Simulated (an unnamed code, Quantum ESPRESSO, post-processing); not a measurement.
# 1T-CaBr2, layer by layer, part 5 of 7

Aim: screening, gap and ionisation potential of 1T-CaBr2 against the number of layers.

Quantum ESPRESSO 7.5; plane-wave DFT, RPBE, GBRV ultrasoft pseudopotentials made under PBE; geometry by the unnamed code with PAW datasets.

So far. Step 7 (Band structure, 1 layer: no field): Along this path the valence top lies between K and Γ and the conduction bottom at M. Step 13 (Electrostatic potential, 2 layers): The slope in the vacuum is 0.100 eV/Å for an applied 0.10 V/Å, as it should be.

## (14) Bands along a path, 2 layers: no field

File n2.f0.bands.in:

```
&control
  prefix = 'n2.f0.bands'
  outdir = './out'
  pseudo_dir = './pseudo'
  calculation = 'bands'
  tefield = .true.
  dipfield = .true.
/
&system
  ibrav = 0
  nat = 6
  ntyp = 2
  ecutwfc = 40
  ecutrho = 200
  input_dft = 'rpbe'
  occupations = 'smearing'
  smearing = 'fd'
  degauss = 0.004
  edir = 3
  emaxpos = 0.97
  eopreg = 0.04
  eamp = 0.0
  nbnd = 28
/
&electrons
  conv_thr = 1e-07
  mixing_beta = 0.4
  electron_maxstep = 120
  mixing_mode = 'local-TF'
/
ATOMIC_SPECIES
  Br  79.9040  br_pbe_v1.4.uspp.F.UPF
  Ca  40.0780  ca_pbe_v1.uspp.F.UPF
CELL_PARAMETERS angstrom
  4.21048373320996 0.00000000000000 -0.00000000000000
  -2.10524186660498 3.64638587518097 -0.00000000000000
  -0.00000000000000 -0.00000000000000 26.34785008630000
ATOMIC_POSITIONS crystal
  Br  0.666666666667 0.333333333333 0.320923950505
  Ca  0.000000000000 0.000000000000 0.380913890965
  Br  0.333333333333 0.666666666667 0.440651616106
  Br  0.666666666667 0.333333333333 0.559348383098
  Ca  -0.000000000000 -0.000000000000 0.619086108351
  Br  0.333333333333 0.666666666667 0.679076050975
K_POINTS crystal_b
4
  0.0000000000 0.0000000000 0.0000000000 12
  0.5000000000 0.0000000000 0.0000000000 12
  0.3333333333 0.3333333333 0.0000000000 12
  0.0000000000 0.0000000000 0.0000000000 1
```

Started as:

```sh
cp -r out/n2.f0.save out/n2.f0.bands.save
cp out/n2.f0.xml out/n2.f0.bands.xml
OMP_NUM_THREADS=1 mpirun -n 4 pw.x -nk 4 -in n2.f0.bands.in > n2.f0.bands.out
```

What it wrote:

```text
[banner, memory and clock lines left out]
Program PWSCF v.7.5 starts

          URL

     Presently no symmetry can be used with electric field

     IMPORTANT: XC functional enforced from input :
     Exchange-correlation= RPBE
                           (   1   4  44   4   0   0   0)
     Any further DFT definition will be discarded
     Please, verify this is what you really want

     Atomic positions and unit cell read from directory:
     ./out/n2.f0.bands.save/

     G-vector sticks info

     bravais-lattice index     =            0
     lattice parameter (alat)  =       7.9567  a.u.
     unit-cell volume          =    2729.8350 (a.u.)^3
     number of atoms/cell      =            6
     number of atomic types    =            2
     number of electrons       =        48.00
     number of Kohn-Sham states=           28
     kinetic-energy cutoff     =      40.0000  Ry
     charge density cutoff     =     200.0000  Ry
     Exchange-correlation= RPBE
                           (   1   4  44   4   0   0   0)

     celldm(1)=   7.956661  celldm(2)=   0.000000  celldm(3)=   0.000000
     celldm(4)=   0.000000  celldm(5)=   0.000000  celldm(6)=   0.000000

     crystal axes: (cart. coord. in units of alat)
               a(1) = (   1.000000   0.000000  -0.000000 )
               a(2) = (  -0.500000   0.866025  -0.000000 )
               a(3) = (  -0.000000  -0.000000   6.257678 )

     reciprocal axes: (cart. coord. in units 2 pi/alat)
               b(1) = (  1.000000  0.577350  0.000000 )
               b(2) = (  0.000000  1.154701  0.000000 )
               b(3) = (  0.000000  0.000000  0.159804 )

     PseudoPot. # 1 for Br read from file:
     ./pseudo/br_pbe_v1.4.uspp.F.UPF
     Pseudo is Ultrasoft + core correction, Zval =  7.0
     Generated by new atomic code, or converted to UPF format
     Using radial grid of  879 points,  6 beta functions with:
                l(1) =   0
                l(2) =   0
                l(3) =   1
                l(4) =   1
                l(5) =   2
                l(6) =   2
     Q(r) pseudized with  8 coefficients,  rinner =    1.100   1.100   1.100
                                                       1.100   1.100

     PseudoPot. # 2 for Ca read from file:
     ./pseudo/ca_pbe_v1.uspp.F.UPF
     Pseudo is Ultrasoft + core correction, Zval = 10.0
     Generated by new atomic code, or converted to UPF format
     Using radial grid of  845 points,  6 beta functions with:
                l(1) =   0
                l(2) =   0
                l(3) =   1
                l(4) =   1
                l(5) =   2
                l(6) =   2
     Q(r) pseudized with  8 coefficients,  rinner =    1.500   1.500   1.500
                                                       1.500   1.500

     atomic species   valence    mass     pseudopotential
     Br                7.00    79.90400     Br( 1.00)
     Ca               10.00    40.07800     Ca( 1.00)

     No symmetry found

   Cartesian axes

     site n.     atom                  positions (alat units)
         1        Br     tau(   1) = (   0.5000000   0.2886751   2.0082386  )
         2        Ca     tau(   2) = (   0.0000000   0.0000000   2.3836364  )
         3        Br     tau(   3) = (  -0.0000000   0.5773503   2.7574558  )
         4        Br     tau(   4) = (   0.5000000   0.2886751   3.5002219  )
         5        Ca     tau(   5) = (   0.0000000  -0.0000000   3.8740413  )
         6        Br     tau(   6) = (  -0.0000000   0.5773503   4.2494390  )

     number of k points=    37  Fermi-Dirac smearing, width (Ry)=  0.0040
                       cart. coord. in units 2pi/alat
        k(    1) = (   0.0000000   0.0000000   0.0000000), wk =   0.0540541
        k(    2) = (   0.0416667   0.0240563   0.0000000), wk =   0.0540541
        k(    3) = (   0.0833333   0.0481125   0.0000000), wk =   0.0540541
        k(    4) = (   0.1250000   0.0721688   0.0000000), wk =   0.0540541
        k(    5) = (   0.1666667   0.0962250   0.0000000), wk =   0.0540541
        k(    6) = (   0.2083333   0.1202813   0.0000000), wk =   0.0540541
        k(    7) = (   0.2500000   0.1443376   0.0000000), wk =   0.0540541
        k(    8) = (   0.2916667   0.1683938   0.0000000), wk =   0.0540541
        k(    9) = (   0.3333333   0.1924501   0.0000000), wk =   0.0540541
        k(   10) = (   0.3750000   0.2165064   0.0000000), wk =   0.0540541
        k(   11) = (   0.4166667   0.2405626   0.0000000), wk =   0.0540541
        k(   12) = (   0.4583333   0.2646189   0.0000000), wk =   0.0540541
        k(   13) = (   0.5000000   0.2886751   0.0000000), wk =   0.0540541
        k(   14) = (   0.4861111   0.3127314   0.0000000), wk =   0.0540541
        k(   15) = (   0.4722222   0.3367877   0.0000000), wk =   0.0540541
        k(   16) = (   0.4583333   0.3608439   0.0000000), wk =   0.0540541
        k(   17) = (   0.4444444   0.3849002   0.0000000), wk =   0.0540541
        k(   18) = (   0.4305556   0.4089564   0.0000000), wk =   0.0540541
        k(   19) = (   0.4166667   0.4330127   0.0000000), wk =   0.0540541
        k(   20) = (   0.4027778   0.4570690   0.0000000), wk =   0.0540541
        k(   21) = (   0.3888889   0.4811252   0.0000000), wk =   0.0540541
        k(   22) = (   0.3750000   0.5051815   0.0000000), wk =   0.0540541
        k(   23) = (   0.3611111   0.5292377   0.0000000), wk =   0.0540541
        k(   24) = (   0.3472222   0.5532940   0.0000000), wk =   0.0540541
        k(   25) = (   0.3333333   0.5773503   0.0000000), wk =   0.0540541
        k(   26) = (   0.3055556   0.5292377   0.0000000), wk =   0.0540541
        k(   27) = (   0.2777778   0.4811252   0.0000000), wk =   0.0540541
        k(   28) = (   0.2500000   0.4330127   0.0000000), wk =   0.0540541
        k(   29) = (   0.2222222   0.3849002   0.0000000), wk =   0.0540541
        k(   30) = (   0.1944444   0.3367877   0.0000000), wk =   0.0540541
        k(   31) = (   0.1666667   0.2886751   0.0000000), wk =   0.0540541
        k(   32) = (   0.1388889   0.2405626   0.0000000), wk =   0.0540541
        k(   33) = (   0.1111111   0.1924501   0.0000000), wk =   0.0540541
        k(   34) = (   0.0833333   0.1443376   0.0000000), wk =   0.0540541
        k(   35) = (   0.0555556   0.0962250   0.0000000), wk =   0.0540541
        k(   36) = (   0.0277778   0.0481125   0.0000000), wk =   0.0540541
        k(   37) = (   0.0000000   0.0000000   0.0000000), wk =   0.0540541

     Dense  grid:   130167 G-vectors     FFT dimensions: (  36,  36, 225)

     Smooth grid:    93051 G-vectors     FFT dimensions: (  36,  36, 216)

     The potential is recalculated from file :
     ./out/n2.f0.bands.save/charge-density

[...]
-15.4914 -15.4540 -15.3965 -15.3839  -4.9394  -4.8942  -4.5240  -4.2959
    -3.7004  -3.6818  -3.5542  -3.5418  -3.5193  -3.4583  -3.3965  -3.2596
     2.1005   2.2012   3.8061   3.8390

          k = 0.4722 0.3368 0.0000 ( 11692 PWs)   bands (ev):

   -41.7391 -41.7391 -22.7934 -22.7933 -22.7386 -22.7385 -22.7214 -22.7214
   -15.4892 -15.4523 -15.3965 -15.3846  -4.9267  -4.8833  -4.5202  -4.2940
    -3.7172  -3.6913  -3.5733  -3.5604  -3.5197  -3.4782  -3.3834  -3.2641
     2.1391   2.2360   3.7855   3.8215

          k = 0.4583 0.3608 0.0000 ( 11690 PWs)   bands (ev):

   -41.7391 -41.7391 -22.7920 -22.7920 -22.7384 -22.7383 -22.7236 -22.7236
   -15.4857 -15.4496 -15.3964 -15.3855  -4.9058  -4.8654  -4.5141  -4.2911
    -3.7471  -3.7103  -3.6017  -3.5935  -3.5195  -3.4931  -3.3725  -3.2714
     2.2011   2.2921   3.7534   3.7887

          k = 0.4444 0.3849 0.0000 ( 11672 PWs)   bands (ev):

   -41.7391 -41.7390 -22.7902 -22.7901 -22.7382 -22.7381 -22.7265 -22.7265
   -15.4810 -15.4460 -15.3963 -15.3868  -4.8770  -4.8407  -4.5060  -4.2876
    -3.7919  -3.7465  -3.6338  -3.6288  -3.5190  -3.5037  -3.3640  -3.2813
     2.2837   2.3672   3.7131   3.7415

          k = 0.4306 0.4090 0.0000 ( 11666 PWs)   bands (ev):

   -41.7390 -41.7390 -22.7879 -22.7879 -22.7379 -22.7379 -22.7302 -22.7302
   -15.4754 -15.4420 -15.3961 -15.3883  -4.8405  -4.8098  -4.4965  -4.2838
    -3.8510  -3.8062  -3.6657  -3.6528  -3.5188  -3.5135  -3.3575  -3.2934
     2.3830   2.4583   3.6665   3.6892

          k = 0.4167 0.4330 0.0000 ( 11688 PWs)   bands (ev):

   -41.7389 -41.7389 -22.7852 -22.7852 -22.7377 -22.7376 -22.7344 -22.7343
   -15.4692 -15.4378 -15.3958 -15.3899  -4.7970  -4.7732  -4.4861  -4.2803
    -3.9210  -3.8842  -3.6958  -3.6649  -3.5242  -3.5191  -3.3526  -3.3069
     2.4953   2.5625   3.6137   3.6380

          k = 0.4028 0.4571 0.0000 ( 11682 PWs)   bands (ev):

   -41.7389 -41.7389 -22.7822 -22.7821 -22.7390 -22.7390 -22.7374 -22.7373
   -15.4625 -15.4339 -15.3953 -15.3914  -4.7471  -4.7318  -4.4759  -4.2776
    -3.9969  -3.9717  -3.7238  -3.6685  -3.5364  -3.5205  -3.3490  -3.3208
     2.6164   2.6770   3.5544   3.5894

          k = 0.3889 0.4811 0.0000 ( 11682 PWs)   bands (ev):

   -41.7388 -41.7388 -22.7787 -22.7787 -22.7439 -22.7438 -22.7371 -22.7370
   -15.4559 -15.4308 -15.3946 -15.3925  -4.6915  -4.6868  -4.4672  -4.2763
    -4.0736  -4.0626  -3.7492  -3.6652  -3.5498  -3.5236  -3.3467  -3.3341
     2.7426   2.7993   3.4906   3.5418

          k = 0.3750 0.5052 0.0000 ( 11694 PWs)   bands (ev):

   -41.7387 -41.7387 -22.7751 -22.7750 -22.7489 -22.7488 -22.7368 -22.7368
   -15.4496 -15.4292 -15.3938 -15.3929  -4.6400  -4.6314  -4.4617  -4.2779
    -4.1514  -4.1453  -3.7709  -3.6556  -3.5636  -3.5293  -3.3458  -3.3453
     2.8696   2.9270   3.4258   3.4917

          k = 0.3611 0.5292 0.0000 ( 11690 PWs)   bands (ev):

   -41.7387 -41.7387 -22.7712 -22.7711 -22.7538 -22.7538 -22.7367 -22.7366
   -15.4438 -15.4293 -15.3930 -15.3927  -4.5943  -4.5685  -4.4615  -4.2896
    -4.2266  -4.2058  -3.7879  -3.6406  -3.5759  -3.5385  -3.3532  -3.3466
     2.9917   3.0577   3.3657   3.4330

          k = 0.3472 0.5533 0.0000 ( 11670 PWs)   bands (ev):

   -41.7387 -41.7387 -22.7671 -22.7671 -22.7586 -22.7585 -22.7365 -22.7364
   -15.4387 -15.4311 -15.3923 -15.3923  -4.5560  -4.5072  -4.4676  -4.3365
    -4.2569  -4.2468  -3.7988  -3.6243  -3.5824  -3.5522  -3.3563  -3.3492
     3.0946   3.1879   3.3240   3.3703

          k = 0.3333 0.5774 0.0000 ( 11682 PWs)   bands (ev):

   -41.7387 -41.7386 -22.7632 -22.7632 -22.7627 -22.7627 -22.7365 -22.7364
   -15.4344 -15.4344 -15.3920 -15.3920  -4.5392  -4.4721  -4.4721  -4.3737
    -4.2612  -4.2612  -3.8026  -3.6177  -3.5712  -3.5712  -3.3538  -3.3538
     3.1369   3.2831   3.3410   3.3410

          k = 0.3056 0.5292 0.0000 ( 11706 PWs)   bands (ev):

   -41.7387 -41.7387 -22.7701 -22.7701 -22.7547 -22.7547 -22.7366 -22.7366
   -15.4445 -15.4281 -15.3938 -15.3938  -4.5768  -4.5560  -4.4634  -4.3032
    -4.2283  -4.2137  -3.7870  -3.6253  -3.6205  -3.5103  -3.3666  -3.3311
     3.0713   3.1862   3.2069   3.2211

          k = 0.2778 0.4811 0.0000 ( 11668 PWs)   bands (ev):

   -41.7389 -41.7389 -22.7743 -22.7742 -22.7473 -22.7473 -22.7368 -22.7367
   -15.4595 -15.4254 -15.3999 -15.3998  -4.6322  -4.6100  -4.4723  -4.2851
    -4.1151  -4.1040  -3.7451  -3.6945  -3.6075  -3.4606  -3.3583  -3.2882
     2.9921   3.0752   3.0911   3.1066

          k = 0.2500 0.4330 0.0000 ( 11704 PWs)   bands (ev):

   -41.7392 -41.7392 -22.7749 -22.7748 -22.7436 -22.7436 -22.7345 -22.7345
   -15.4811 -15.4324 -15.4089 -15.4051  -4.6627  -4.6013  -4.4870  -4.2741
    -4.0093  -3.9717  -3.7857  -3.6668  -3.5724  -3.4745  -3.2824  -3.2318
     2.9310   2.9610   2.9811   3.0429

          k = 0.2222 0.3849 0.0000 ( 11692 PWs)   bands (ev):

   -41.7396 -41.7396 -22.7718 -22.7717 -22.7448 -22.7447 -22.7289 -22.7289
   -15.5113 -15.4550 -15.4182 -15.4036  -4.6481  -4.5487  -4.4962  -4.2509
    -3.9204  -3.8560  -3.8547  -3.5800  -3.5483  -3.4779  -3.1813  -3.1705
     2.8504   2.8826   2.9143   3.0099

          k = 0.1944 0.3368 0.0000 ( 11698 PWs)   bands (ev):

   -41.7401 -41.7401 -22.7651 -22.7650 -22.7479 -22.7478 -22.7230 -22.7230
   -15.5500 -15.4884 -15.4260 -15.3991  -4.5990  -4.5164  -4.4486  -4.2076
    -3.9225  -3.8209  -3.7608  -3.5780  -3.4809  -3.4050  -3.1133  -3.0772
     2.7795   2.8061   2.9109   2.9976

          k = 0.1667 0.2887 0.0000 ( 11650 PWs)   bands (ev):

   -41.7407 -41.7407 -22.7556 -22.7555 -22.7517 -22.7516 -22.7177 -22.7177
   -15.5951 -15.5283 -15.4318 -15.3936  -4.5428  -4.5356  -4.3428  -4.1385
    -3.8933  -3.7624  -3.6981  -3.5907  -3.3767  -3.3094  -3.0697  -2.9792
     2.7379   2.7557   2.9285   2.9964

          k = 0.1389 0.2406 0.0000 ( 11648 PWs)   bands (ev):

   -41.7414 -41.7414 -22.7560 -22.7558 -22.7442 -22.7441 -22.7133 -22.7133
   -15.6428 -15.5712 -15.4360 -15.3879  -4.5989  -4.4826  -4.2337  -4.0454
    -3.7677  -3.7213  -3.6696  -3.5502  -3.2747  -3.2091  -3.0479  -2.8949
     2.7257   2.7335   2.9532   2.9947

          k = 0.1111 0.1925 0.0000 ( 11606 PWs)   bands (ev):

   -41.7420 -41.7420 -22.7602 -22.7599 -22.7322 -22.7321 -22.7098 -22.7098
   -15.6890 -15.6132 -15.4388 -15.3824  -4.6725  -4.4558  -4.1157  -3.9430
    -3.6978  -3.6498  -3.5720  -3.4590  -3.1837  -3.1144  -3.0524  -2.8314
     2.7384   2.7394   2.9617   2.9804

          k = 0.0833 0.1443 0.0000 ( 11594 PWs)   bands (ev):

   -41.7426 -41.7425 -22.7639 -22.7637 -22.7210 -22.7210 -22.7072 -22.7072
   -15.7298 -15.6507 -15.4407 -15.3777  -4.7454  -4.4539  -3.9827  -3.8462
    -3.6855  -3.6351  -3.3599  -3.3236  -3.1274  -3.0643  -3.0338  -2.7943
     2.7702   2.7717   2.9159   2.9482

          k = 0.0556 0.0962 0.0000 ( 11572 PWs)   bands (ev):

   -41.7430 -41.7430 -22.7669 -22.7666 -22.7119 -22.7118 -22.7053 -22.7053
   -15.7617 -15.6801 -15.4418 -15.3740  -4.8048  -4.4649  -3.8392  -3.7629
    -3.6808  -3.6284  -3.2418  -3.1717  -3.0975  -3.0258  -2.9730  -2.7859
     2.7656   2.8200   2.8231   2.9084

          k = 0.0278 0.0481 0.0000 ( 11524 PWs)   bands (ev):

   -41.7433 -41.7433 -22.7688 -22.7685 -22.7059 -22.7059 -22.7042 -22.7042
   -15.7820 -15.6989 -15.4424 -15.3717  -4.8430  -4.4766  -3.7032  -3.7032
    -3.6785  -3.6271  -3.3080  -3.0433  -3.0016  -2.9695  -2.9358  -2.8021
     2.5964   2.8558   2.8593   2.8911

          k = 0.0000 0.0000 0.0000 ( 11501 PWs)   bands (ev):

   -41.7434 -41.7433 -22.7695 -22.7692 -22.7038 -22.7038 -22.7038 -22.7038
   -15.7889 -15.7053 -15.4426 -15.3709  -4.8561  -4.4813  -3.6806  -3.6806
    -3.6277  -3.6277  -3.3636  -2.9856  -2.9856  -2.9237  -2.9237  -2.8191
     2.5268   2.8282   2.8774   2.8774

     XML data file, pseudopotentials, collected wavefunctions

Note: The following floating-point exceptions are signalling: IEEE_UNDERFLOW_FLAG
Note: The following floating-point exceptions are signalling: IEEE_UNDERFLOW_FLAG
Note: The following floating-point exceptions are signalling: IEEE_UNDERFLOW_FLAG
Note: The following floating-point exceptions are signalling: IEEE_UNDERFLOW_FLAG
[key lines of the parts left out:]
Dipole field          0.0000 Ry au,
```

This step gave:

```
dipole along the normal              : 0 e·Å
valence top, on the run's zero       : -2.786 eV
conduction bottom, on the run's zero : 2.087 eV
gap by band count                    : 4.873 eV
```

Band numbers count within the set of bands kept for display. Electronic bands along the path, in eV, zero at the highest filled level of the SCF mesh; v1 is the highest filled band, c1 the lowest empty one:

| point | v4 | v3 | v2 | v1 | c1 | c2 | c3 | c4 |
| --- | --- | --- | --- | --- | --- | --- | --- | --- |
| Γ | -0.18 | -0.11 | -0.11 | -0.01 | 5.34 | 5.64 | 5.69 | 5.69 |
| halfway | -0.45 | -0.36 | -0.27 | -0.10 | 5.22 | 5.31 | 6.19 | 6.22 |
| M | -0.71 | -0.64 | -0.60 | -0.45 | 4.90 | 5.00 | 6.62 | 6.65 |
| halfway | -0.72 | -0.71 | -0.54 | -0.50 | 5.30 | 5.37 | 6.42 | 6.45 |
| K | -0.76 | -0.76 | -0.54 | -0.54 | 5.95 | 6.09 | 6.15 | 6.15 |
| halfway | -0.57 | -0.50 | -0.26 | -0.17 | 5.55 | 5.56 | 5.74 | 5.81 |
| Γ | -0.18 | -0.11 | -0.11 | -0.01 | 5.34 | 5.64 | 5.69 | 5.69 |

Along this path the valence top lies between K and Γ and the conduction bottom at M.

## (15) Polarisability from the dipole between 0 and 0.1 V/A, 2 layers

Read from the output:

| Item | Value |
| --- | --- |
| polarisability a cell | 10.27 Å³ |
| sheet polarisability 4πα/A | 8.407 Å |

Change of the potential energy, second field less first against z:

z (Å), change of the potential energy, second field less first (eV) and a bar from the least value:
```
      0.0     -0.444 #######
      0.5     -0.843 
      1.0     -0.793 #
      1.5     -0.743 ##
      2.0     -0.693 ###
      2.5     -0.643 ####
      3.0     -0.593 #####
      3.5     -0.543 #####
      4.0     -0.493 ######
      4.5     -0.443 #######
      5.0     -0.393 ########
      5.5     -0.343 #########
      6.0     -0.294 ##########
      6.5     -0.246 ###########
      7.0     -0.203 ############
      7.5     -0.170 ############
      8.0     -0.151 #############
      8.5     -0.140 #############
      9.0     -0.132 #############
      9.5     -0.121 #############
     10.0     -0.104 #############
     10.5     -0.088 ##############
     11.0     -0.075 ##############
     11.5     -0.067 ##############
     12.0     -0.056 ##############
     12.5     -0.038 ###############
     13.0     -0.008 ###############
     13.5      0.026 ################
     14.0      0.053 ################
     14.5      0.068 ################
     15.0      0.077 #################
     15.5      0.086 #################
     16.0      0.100 #################
     16.5      0.117 #################
     17.0      0.132 ##################
     17.5      0.142 ##################
     18.0      0.151 ##################
     18.5      0.163 ##################
     19.0      0.187 ###################
     19.5      0.224 ###################
     20.0      0.269 ####################
     20.5      0.317 #####################
     21.0      0.367 ######################
     21.5      0.417 #######################
     22.0      0.467 ########################
     22.5      0.517 #########################
     23.0      0.567 #########################
     23.5      0.617 ##########################
     24.0      0.667 ###########################
     24.5      0.717 ############################
     25.0      0.767 #############################
     25.5      0.817 ##############################
     26.0      0.113 #################
```

[end of part 5 of 7]

[Logs are printed without paths, hosts, clocks, repeated set-up lines and the standing remarks that a program may print on its own settings, such as how far it seeks lower states.]

[Hosts, paths, dates, database ids (printed as entryN), source tags and the programs' standing remarks are cut or masked in the printed files.]

[Maps of the electrostatic potential energy from the unnamed code leave out the sawtooth potential of an applied field or a dipole correction, so their vacuum need not be flat; planar profiles and work functions include it.]
